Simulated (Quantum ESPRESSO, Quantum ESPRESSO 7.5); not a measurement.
## Ta(100), 5 layers: test of the smearing

Aim: how far one choice must go before the vacuum level and the energy of Ta(100), 5 layers stand still, and what it costs.

Calculated with Quantum ESPRESSO 7.5; plane-wave DFT, PBE, SG15 norm-conserving pseudopotentials.

### Step 1. The structure

The cell holds 5 atoms: 5 Ta. Cell: a = 3.310 Å, b = 3.310 Å, c = 22.620 Å, α = 90.0°, β = 90.0°, γ = 90.0°. It derives from Ta. Vacuum lies along c.

Structure file:

```cif
data_structure
_symmetry_space_group_name_H-M 'P 1'
_symmetry_Int_Tables_number 1
_cell_length_a 3.3100
_cell_length_b 3.3100
_cell_length_c 22.6200
_cell_angle_alpha 90.000
_cell_angle_beta 90.000
_cell_angle_gamma 90.000
_cell_volume 247.83
loop_
_atom_site_label
_atom_site_type_symbol
_atom_site_fract_x
_atom_site_fract_y
_atom_site_fract_z
_atom_site_occupancy
Ta1 Ta 0.00000 0.00000 0.85367 1
Ta2 Ta 0.50000 0.50000 0.92683 1
Ta3 Ta 0.00000 0.00000 0.00000 1
Ta4 Ta 0.50000 0.50000 0.07317 1
Ta5 Ta 0.00000 0.00000 0.14633 1
```

### Step 2. Ground state: mv smearing, 0.01 Ry

The first run is the reference of the series.

Input file c0.in:

```
&control
  prefix = 'c0'
  outdir = './out'
  pseudo_dir = './pseudo'
  calculation = 'scf'
  tprnfor = .true.
/
&system
  ibrav = 0
  nat = 5
  ntyp = 1
  ecutwfc = 60
  ecutrho = 240
  occupations = 'smearing'
  smearing = 'mv'
  degauss = 0.01
  assume_isolated = 'esm'
  esm_bc = 'bc1'
/
&electrons
  conv_thr = 1e-07
  mixing_beta = 0.4
  electron_maxstep = 120
  mixing_mode = 'local-TF'
/
ATOMIC_SPECIES
  Ta  180.9479  Ta_ONCV_PBE-1.2.upf
CELL_PARAMETERS angstrom
  3.31000000000000 0.00000000000000 0.00000000000000
  0.00000000000000 3.31000000000000 0.00000000000000
  0.00000000000000 0.00000000000000 22.62000000000000
ATOMIC_POSITIONS crystal
  Ta  0.000000000000 0.000000000000 -0.146330680813
  Ta  0.500000000000 0.500000000000 -0.073165340407
  Ta  0.000000000000 0.000000000000 0.000000000000
  Ta  0.500000000000 0.500000000000 0.073165340407
  Ta  0.000000000000 0.000000000000 0.146330680813
K_POINTS automatic
  12 12 1 0 0 0
```

Started as:

```
OMP_NUM_THREADS=1 mpirun -n 4 pw.x -nk 4 -in c0.in > c0.out
```

The log of the run:

```text
Program PWSCF v.7.5 starts
[citation notice left out]

     Parallel version (MPI & OpenMP), running on       4 processor cores
     Number of MPI processes:                 4
     Threads/MPI process:                     1

     MPI processes distributed on     1 nodes
[...]
Current dimensions of program PWSCF are:
     Max number of different atomic species (ntypx) = 10
     Max number of k-points (npk) =  40000
     Max angular momentum in pseudopotentials (lmaxx) =  4
     Message from routine setup:
     using ibrav=0 with symmetry is DISCOURAGED, use correct ibrav instead

     K-points division:     npool     =       4
     Subspace diagonalization in iterative solution of the eigenvalue problem:
     a serial algorithm will be used

     G-vector sticks info
     --------------------
     sticks:   dense  smooth     PW     G-vecs:    dense   smooth      PW
     Sum         749     749    221               105127   105127   17079

     Using Slab Decomposition

     bravais-lattice index     =            0
     lattice parameter (alat)  =       6.2550  a.u.
     unit-cell volume          =    1672.4194 (a.u.)^3
     number of atoms/cell      =            5
     number of atomic types    =            1
     number of electrons       =       135.00
     number of Kohn-Sham states=           82
     kinetic-energy cutoff     =      60.0000  Ry
     charge density cutoff     =     240.0000  Ry
     scf convergence threshold =      1.0E-07
     mixing beta               =       0.4000
     number of iterations used =            8  local-TF  mixing
     Exchange-correlation= PBE
                           (   1   4   3   4   0   0   0)

     Effective Screening Medium Method
     =================================
     Boundary Conditions: Vacuum-Slab-Vacuum
     total charge in unit cell        =   0.0000
     grid points for fit at edges     =        4

     celldm(1)=   6.254993  celldm(2)=   0.000000  celldm(3)=   0.000000
     celldm(4)=   0.000000  celldm(5)=   0.000000  celldm(6)=   0.000000

     crystal axes: (cart. coord. in units of alat)
               a(1) = (   1.000000   0.000000   0.000000 )
               a(2) = (   0.000000   1.000000   0.000000 )
               a(3) = (   0.000000   0.000000   6.833837 )

     reciprocal axes: (cart. coord. in units 2 pi/alat)
               b(1) = (  1.000000  0.000000  0.000000 )
               b(2) = (  0.000000  1.000000  0.000000 )
               b(3) = (  0.000000  0.000000  0.146331 )

     PseudoPot. # 1 for Ta read from file:
     ./pseudo/Ta_ONCV_PBE-1.2.upf
     Pseudo is Norm-conserving, Zval = 27.0
     Generated using ONCVPSP code by D. R. Hamann
     Using radial grid of  602 points,  8 beta functions with:
                l(1) =   0
                l(2) =   0
                l(3) =   1
                l(4) =   1
                l(5) =   2
                l(6) =   2
                l(7) =   3
                l(8) =   3

     atomic species   valence    mass     pseudopotential
     Ta               27.00   180.94790     Ta( 1.00)

     16 Sym. Ops., with inversion, found

   Cartesian axes

     site n.     atom                  positions (alat units)
         1        Ta     tau(   1) = (   0.0000000   0.0000000  -1.0000000  )
         2        Ta     tau(   2) = (   0.5000000   0.5000000  -0.5000000  )
         3        Ta     tau(   3) = (   0.0000000   0.0000000   0.0000000  )
         4        Ta     tau(   4) = (   0.5000000   0.5000000   0.5000000  )
         5        Ta     tau(   5) = (   0.0000000   0.0000000   1.0000000  )

     number of k points=    28  Marzari-Vanderbilt smearing, width (Ry)=  0.0100
                       cart. coord. in units 2pi/alat
        k(    1) = (   0.0000000   0.0000000   0.0000000), wk =   0.0138889
        k(    2) = (   0.0000000   0.0833333   0.0000000), wk =   0.0555556
        k(    3) = (   0.0000000   0.1666667   0.0000000), wk =   0.0555556
        k(    4) = (   0.0000000   0.2500000   0.0000000), wk =   0.0555556
        k(    5) = (   0.0000000   0.3333333   0.0000000), wk =   0.0555556
        k(    6) = (   0.0000000   0.4166667   0.0000000), wk =   0.0555556
        k(    7) = (   0.0000000  -0.5000000   0.0000000), wk =   0.0277778
        k(    8) = (   0.0833333   0.0833333   0.0000000), wk =   0.0555556
        k(    9) = (   0.0833333   0.1666667   0.0000000), wk =   0.1111111
        k(   10) = (   0.0833333   0.2500000   0.0000000), wk =   0.1111111
[...]
k(   28) = (  -0.5000000  -0.5000000   0.0000000), wk =   0.0138889

     Dense  grid:   105127 G-vectors     FFT dimensions: (  32,  32, 216)

     Estimated max dynamical RAM per process >     292.44 MB

     Estimated total dynamical RAM >       1.07 GB

     Initial potential from superposition of free atoms

     starting charge     134.5531, renormalised to     135.0000

     negative rho (up, down):  5.665E-04 0.000E+00
     Starting wfcs are random

     total cpu time spent up to now is        3.7 secs

     per-process dynamical memory:   211.2 Mb

     Self-consistent Calculation

     iteration #  1     ecut=    60.00 Ry     beta= 0.40
     Davidson diagonalization with overlap
     ethr =  1.00E-02,  avg # of iterations = 41.5

     negative rho (up, down):  7.589E-07 0.000E+00

     total cpu time spent up to now is      171.2 secs

     total energy              =   -2481.95694225 Ry
     estimated scf accuracy    <       2.95787945 Ry

     iteration #  2     ecut=    60.00 Ry     beta= 0.40
[...]
negative rho (up, down):  2.938E-05 0.000E+00

[...]
total energy              =   -2482.51251364 Ry
     estimated scf accuracy    <       1.44009032 Ry

     iteration #  3     ecut=    60.00 Ry     beta= 0.40
[...]
negative rho (up, down):  3.294E-07 0.000E+00

[...]
total energy              =   -2482.84660718 Ry
     estimated scf accuracy    <       0.64292426 Ry

     iteration #  4     ecut=    60.00 Ry     beta= 0.40
[...]
total energy              =   -2482.93072915 Ry
     estimated scf accuracy    <       0.03839984 Ry

     iteration #  5     ecut=    60.00 Ry     beta= 0.40
[...]
c_bands:  2 eigenvalues not converged
     c_bands:  5 eigenvalues not converged
     c_bands:  1 eigenvalues not converged
     c_bands:  1 eigenvalues not converged
     c_bands:  2 eigenvalues not converged
     c_bands:  5 eigenvalues not converged
[...]
total energy              =   -2483.03763644 Ry
     estimated scf accuracy    <       0.00001374 Ry

     iteration # 16     ecut=    60.00 Ry     beta= 0.40
[...]
c_bands:  3 eigenvalues not converged
[...]
negative rho (up, down):  1.915E-08 0.000E+00

[...]
total energy              =   -2483.03743939 Ry
     estimated scf accuracy    <       0.00000308 Ry

     iteration # 17     ecut=    60.00 Ry     beta= 0.40
[...]
negative rho (up, down):  3.535E-06 0.000E+00

[...]
total energy              =   -2483.03739874 Ry
     estimated scf accuracy    <       0.00000047 Ry

     iteration # 18     ecut=    60.00 Ry     beta= 0.40
[...]
c_bands:  3 eigenvalues not converged
     c_bands:  3 eigenvalues not converged
     c_bands:  1 eigenvalues not converged
[...]
total energy              =   -2483.03741813 Ry
     estimated scf accuracy    <       0.00000024 Ry

     iteration # 19     ecut=    60.00 Ry     beta= 0.40
[...]
total energy              =   -2483.03741442 Ry
     estimated scf accuracy    <       0.00000014 Ry

     iteration # 20     ecut=    60.00 Ry     beta= 0.40
[...]
End of self-consistent calculation

          k = 0.0000 0.0000 0.0000 ( 13169 PWs)   bands (ev):

   -72.2951 -72.2951 -71.3803 -71.3378 -71.2218 -38.8212 -38.8179 -38.6545
   -38.6545 -38.6502 -38.6502 -38.0900 -37.9557 -37.9557 -37.8721 -37.7092
   -37.7092 -37.5116 -37.4039 -37.4039 -24.0046 -24.0046 -23.9977 -23.9977
   -23.9977 -23.9977 -23.9970 -23.9970 -23.9944 -23.9944 -23.9332 -23.9332
   -23.9332 -23.9332 -23.0825 -23.0807 -23.0807 -23.0793 -23.0790 -23.0790
   -23.0612 -23.0593 -23.0593 -23.0571 -23.0524 -23.0487 -23.0487 -23.0367
   -23.0349 -23.0011 -23.0011 -22.9655 -22.9484 -22.9392 -22.9392 -11.4811
   -10.0677  -8.1963  -7.6405  -7.5288  -7.0973  -6.7916  -5.2481  -4.1591
    -3.9932  -3.4986  -3.4986  -3.4776  -3.4776  -3.2544  -3.1844  -2.8321
    -2.8321  -2.4819  -1.3615  -1.3614  -1.1931  -1.1804  -0.4395  -0.1613
     0.0945   0.4306

          k = 0.0000 0.0833 0.0000 ( 13123 PWs)   bands (ev):

   -72.2945 -72.2944 -71.3780 -71.3375 -71.2234 -38.8233 -38.8196 -38.6694
   -38.6681 -38.6504 -38.6465 -38.0882 -37.9986 -37.9477 -37.8398 -37.7281
   -37.7107 -37.4965 -37.4134 -37.4132 -24.0045 -24.0044 -23.9982 -23.9982
   -23.9978 -23.9977 -23.9969 -23.9969 -23.9940 -23.9940 -23.9339 -23.9339
   -23.9328 -23.9328 -23.0826 -23.0814 -23.0803 -23.0801 -23.0789 -23.0789
   -23.0604 -23.0592 -23.0587 -23.0566 -23.0515 -23.0497 -23.0484 -23.0371
   -23.0341 -23.0019 -23.0011 -22.9653 -22.9492 -22.9398 -22.9387 -11.3363
    -9.9519  -8.1298  -7.5507  -7.4286  -7.0520  -6.7030  -5.2669  -4.2373
    -4.0187  -3.7674  -3.7203  -3.6185  -3.3911  -3.2259  -3.2108  -3.0780
    -2.3959  -2.0869  -1.8770  -1.5575  -1.0799  -0.5988  -0.3771  -0.1278
     0.0102   0.0168

          k = 0.0000 0.1667 0.0000 ( 13137 PWs)   bands (ev):

   -72.2928 -72.2928 -71.3713 -71.3365 -71.2279 -38.8288 -38.8257 -38.7132
   -38.7105 -38.6392 -38.6365 -38.0928 -38.0638 -37.9241 -37.8091 -37.7568
   -37.7151 -37.4706 -37.4410 -37.4323 -24.0041 -24.0040 -23.9994 -23.9994
   -23.9978 -23.9978 -23.9969 -23.9969 -23.9930 -23.9930 -23.9356 -23.9356
   -23.9315 -23.9315 -23.0840 -23.0828 -23.0822 -23.0793 -23.0787 -23.0780
   -23.0588 -23.0584 -23.0570 -23.0557 -23.0519 -23.0491 -23.0476 -23.0383
   -23.0324 -23.0040 -23.0011 -22.9647 -22.9516 -22.9413 -22.9373 -10.9163
    -9.6287  -7.9911  -7.3507  -7.1055  -7.0760  -6.3136  -5.2131  -4.4679
    -4.1941  -4.1234  -4.1039  -3.8365  -3.3873  -3.3059  -3.1621  -3.0104
    -2.0991  -1.8712  -1.7920  -1.7854  -1.0355  -0.7902  -0.2750  -0.2635
    -0.1076   0.0454

          k = 0.0000 0.2500 0.0000 ( 13141 PWs)   bands (ev):

   -72.2905 -72.2905 -71.3614 -71.3353 -71.2349 -38.8389 -38.8362 -38.7678
   -38.7671 -38.6240 -38.6225 -38.1221 -38.1156 -37.8860 -37.8112 -37.7626
   -37.7212 -37.4848 -37.4539 -37.4438 -24.0036 -24.0035 -24.0010 -24.0010
   -23.9977 -23.9977 -23.9969 -23.9969 -23.9915 -23.9915 -23.9378 -23.9377
   -23.9298 -23.9298 -23.0867 -23.0863 -23.0825 -23.0784 -23.0780 -23.0768
   -23.0580 -23.0566 -23.0545 -23.0545 -23.0535 -23.0472 -23.0449 -23.0399
   -23.0306 -23.0069 -23.0014 -22.9641 -22.9550 -22.9434 -22.9354 -10.2649
    -9.1721  -7.9092  -7.2024  -7.1033  -6.6570  -5.6793  -4.9297  -4.6249
    -4.6157  -4.6027  -4.2411  -3.7719  -3.7289  -3.5760  -2.8444  -2.6548
    -2.2453  -1.9674  -1.8590  -1.7381  -1.2811  -1.1115  -0.2837   0.0570
     0.0785   0.1774

          k = 0.0000 0.3333 0.0000 ( 13138 PWs)   bands (ev):

   -72.2882 -72.2882 -71.3501 -71.3341 -71.2432 -38.8580 -38.8434 -38.8232
   -38.8162 -38.6088 -38.6082 -38.1681 -38.1471 -37.8379 -37.8356 -37.7464
   -37.7277 -37.5406 -37.4500 -37.4423 -24.0032 -24.0032 -24.0027 -24.0027
   -23.9977 -23.9977 -23.9970 -23.9970 -23.9898 -23.9898 -23.9398 -23.9398
   -23.9281 -23.9281 -23.0897 -23.0895 -23.0827 -23.0781 -23.0769 -23.0755
   -23.0581 -23.0571 -23.0534 -23.0515 -23.0514 -23.0461 -23.0415 -23.0413
   -23.0292 -23.0097 -23.0019 -22.9634 -22.9586 -22.9454 -22.9335  -9.4589
    -8.7097  -7.9275  -7.3442  -6.9561  -6.2125  -5.0164  -5.0105  -4.9435
    -4.6437  -4.6278  -4.0593  -4.0246  -3.8472  -3.6250  -2.5794  -2.5511
    -2.3335  -2.2852  -1.9509  -1.7433  -1.2399  -1.0355  -0.1962   0.2423
     0.4460   0.4764

          k = 0.0000 0.4167 0.0000 ( 13148 PWs)   bands (ev):

   -72.2865 -72.2865 -71.3405 -71.3332 -71.2507 -38.8738 -38.8662 -38.8508
   -38.8458 -38.5978 -38.5976 -38.1991 -38.1707 -37.8652 -37.7794 -37.7325
   -37.7262 -37.6007 -37.4536 -37.4361 -24.0040 -24.0040 -24.0030 -24.0029
   -23.9975 -23.9975 -23.9971 -23.9971 -23.9886 -23.9886 -23.9413 -23.9413
   -23.9268 -23.9268 -23.0921 -23.0915 -23.0829 -23.0779 -23.0762 -23.0744
   -23.0598 -23.0564 -23.0527 -23.0493 -23.0490 -23.0453 -23.0428 -23.0385
   -23.0283 -23.0118 -23.0024 -22.9630 -22.9614 -22.9468 -22.9321  -8.6292
    -8.3971  -7.9715  -7.4103  -7.1203  -5.7438  -5.2552  -5.1708  -4.7247
    -4.6389  -4.5226  -4.2440  -4.0718  -3.6070  -3.4773  -2.8417  -2.5991
    -2.1857  -2.1463  -1.6376  -1.5621  -1.1099  -0.9725  -0.0485   0.4738
     0.5168   0.5275

[...]
the Fermi energy is    -3.9902 ev

!    total energy              =   -2483.03740862 Ry
     estimated scf accuracy    <       0.00000002 Ry
     smearing contrib. (-TS)   =       0.00064444 Ry
     internal energy E=F+TS    =   -2483.03805306 Ry

     The total energy is F=E-TS. E is the sum of the following terms:
     one-electron contribution =   29528.67584033 Ry
     hartree contribution      =  -14766.64678532 Ry
     xc contribution           =    -202.43389133 Ry
     ewald contribution        =  -17042.63321674 Ry

     convergence has been achieved in  20 iterations

     Forces acting on atoms (cartesian axes, Ry/au):

     atom    1 type  1   force =     0.00000000    0.00000000    0.05084516
     atom    2 type  1   force =     0.00000000    0.00000000   -0.05404398
     atom    3 type  1   force =     0.00000000    0.00000000    0.00000000
     atom    4 type  1   force =     0.00000000    0.00000000    0.05404398
     atom    5 type  1   force =     0.00000000    0.00000000   -0.05084516

     Total force =     0.104938     Total SCF correction =     0.000490

[...]
=------------------------------------------------------------------------------=
   JOB DONE.
=------------------------------------------------------------------------------=
[...]
```

Run time: 8.8 min. Hardware: 4 MPI ranks of Arm Neoverse V2, shared host; peak memory 1.3 GiB.

This step gave:

```
free energy                                                    : -33783.4450 eV
Fermi energy                                                   : -3.990 eV
vacuum line at the lower end of the cell, over the Fermi level : 3.990 eV
vacuum line at the upper end of the cell, over the Fermi level : 3.990 eV
```

The potential energy, planar mean oscillates, so the rows of the table below give means over windows of 1.67 Å about each position, cut where the curve ends. Its maxima inside the range that stand out by 2 % of the span (Å: eV): -2.5: -6.55, -0.8: -6.44, 0.8: -6.44, 2.5: -6.55. Its minima: -3.4: -16.3, -1.7: -16.0, 0.0: -16.0, 1.7: -16.0, 3.4: -16.3.

Electrostatic potential energy of an electron; zero at the Fermi level. The potential energy, planar mean by z; means over each step:

```csv
z (Å),"potential energy, planar mean (eV)"
-10.48,3.99
-8.81,3.99
-7.14,3.97
-5.47,3.27
-3.80,-8.16
-2.13,-11.0
-0.46,-10.9
1.21,-10.9
2.88,-11.1
4.55,-0.373
6.22,3.84
7.89,3.99
9.56,3.99
```

The program's own clock; routines nest. Time by routine:

| routine | wall time (s) | calls |
| --- | --- | --- |
| PWSCF | 527.5 | 1 |
| electrons | 521.9 | 1 |
| c_bands | 494.4 | 20 |
| cegterg | 450.2 | 160 |
| h_psi | 253.4 | 1841 |
| vloc_psi | 164 | 1841 |
| fftw | 159.3 | 133204 |
| calbec | 44.88 | 1869 |
| add_vuspsi | 43.71 | 1841 |
| h_psi:calbec | 43.35 | 1841 |
| sum_band | 17.73 | 20 |
| cdiaghg | 12.37 | 1820 |
| mix_rho | 8.37 | 20 |
| ffts | 4.2 | 1885 |

The vacuum levels are read from the outermost 0.7 Å of the cell on either side.

The run needed 20 iterations to bring the estimated error under 1e-07 Ry; the largest force on any atom, held or free, is 1.39 eV/Å.

Inside the slab this potential holds the local part of the pseudopotentials, which can be repulsive at the nuclei; only its value in the vacuum has a meaning of its own.

### Step 3. Ground state: mv smearing, 0.02 Ry

c1.in, as its differences from the input of step 2:

```diff
@@ -1,3 +1,3 @@
 &control
-  prefix = 'c0'
+  prefix = 'c1'
   outdir = './out'
@@ -15,3 +15,3 @@
   smearing = 'mv'
-  degauss = 0.01
+  degauss = 0.02
   assume_isolated = 'esm'
```

Started as:

```
OMP_NUM_THREADS=1 mpirun -n 4 pw.x -nk 4 -in c1.in > c1.out
```

The log of the run:

```text
[banner, memory and clock lines left out]
Program PWSCF v.7.5 starts
[...]
Message from routine setup:
[...]
number of electrons       =       135.00
     number of Kohn-Sham states=           82
     kinetic-energy cutoff     =      60.0000  Ry
     charge density cutoff     =     240.0000  Ry
[...]
number of k points=    28  Marzari-Vanderbilt smearing, width (Ry)=  0.0200
[...]
Dense  grid:   105127 G-vectors     FFT dimensions: (  32,  32, 216)
[...]
negative rho (up, down):  5.665E-04 0.000E+00
     Starting wfcs are random
[...]
negative rho (up, down):  8.259E-07 0.000E+00
[...]
estimated scf accuracy    <       2.94657741 Ry
[...]
negative rho (up, down):  2.791E-05 0.000E+00
[...]
estimated scf accuracy    <       1.43993041 Ry
[...]
negative rho (up, down):  3.282E-08 0.000E+00
[...]
estimated scf accuracy    <       0.68797947 Ry
[...]
estimated scf accuracy    <       0.04184278 Ry
[...]
estimated scf accuracy    <       0.08725863 Ry
[...]
estimated scf accuracy    <       0.11361529 Ry
[...]
estimated scf accuracy    <       0.06514458 Ry
[...]
estimated scf accuracy    <       0.06331240 Ry
[...]
estimated scf accuracy    <       0.03348633 Ry
[...]
negative rho (up, down):  9.333E-04 0.000E+00
[...]
estimated scf accuracy    <       0.00085691 Ry
[...]
negative rho (up, down):  7.464E-05 0.000E+00
[...]
estimated scf accuracy    <       0.00142450 Ry
[...]
negative rho (up, down):  4.256E-04 0.000E+00
[...]
estimated scf accuracy    <       0.00017399 Ry
[...]
negative rho (up, down):  3.819E-05 0.000E+00
[...]
estimated scf accuracy    <       0.00034944 Ry
[...]
estimated scf accuracy    <       0.00002699 Ry
[...]
estimated scf accuracy    <       0.00000312 Ry
[...]
negative rho (up, down):  7.429E-08 0.000E+00
[...]
estimated scf accuracy    <       0.00000050 Ry
[...]
estimated scf accuracy    <       0.00000022 Ry
[...]
the Fermi energy is    -3.9595 ev
!    total energy              =   -2483.03696184 Ry
     estimated scf accuracy    <       0.00000005 Ry
     smearing contrib. (-TS)   =       0.00068074 Ry
     internal energy E=F+TS    =   -2483.03764258 Ry
[...]
one-electron contribution =   29528.47788808 Ry
     hartree contribution      =  -14766.44754234 Ry
     xc contribution           =    -202.43477158 Ry
     ewald contribution        =  -17042.63321674 Ry
     convergence has been achieved in  18 iterations
[...]
Total force =     0.103515     Total SCF correction =     0.001334
[...]
```

It took 8 min on 4 MPI ranks; peak memory 1.3 GiB; 32 min of CPU time.

Numbers from this step:

* free energy: -33783.4389 eV
* Fermi energy: -3.959 eV
* vacuum line at the lower end of the cell, over the Fermi level: 3.959 eV
* vacuum line at the upper end of the cell, over the Fermi level: 3.959 eV

The program's own clock; routines nest. Time by routine:

```csv
routine,wall time (s),calls
PWSCF,479.5,1
electrons,474.1,1
c_bands,450.6,18
cegterg,414.1,147
h_psi,232.3,1717
vloc_psi,150.2,1717
fftw,146.2,125126
calbec,41.37,1745
add_vuspsi,40.19,1717
h_psi:calbec,39.85,1717
sum_band,15.33,18
cdiaghg,11.57,1696
mix_rho,6.9,18
init_run,3.57,1
```

Counted from each run's own zero (the Fermi level), the vacuum level differs from the first run's by -31 meV.

(Continued in part 2 of 3.)

[Logs are printed without paths, hosts, clocks, repeated set-up lines and the standing remarks that a program may print on its own settings, such as how far it seeks lower states.]

[Hosts, paths, dates, database ids (printed as entryN), source tags and the programs' standing remarks are cut or masked in the printed files.]

[Maps of the electrostatic potential energy from the unnamed code leave out the sawtooth potential of an applied field or a dipole correction, so their vacuum need not be flat; planar profiles and work functions include it.]
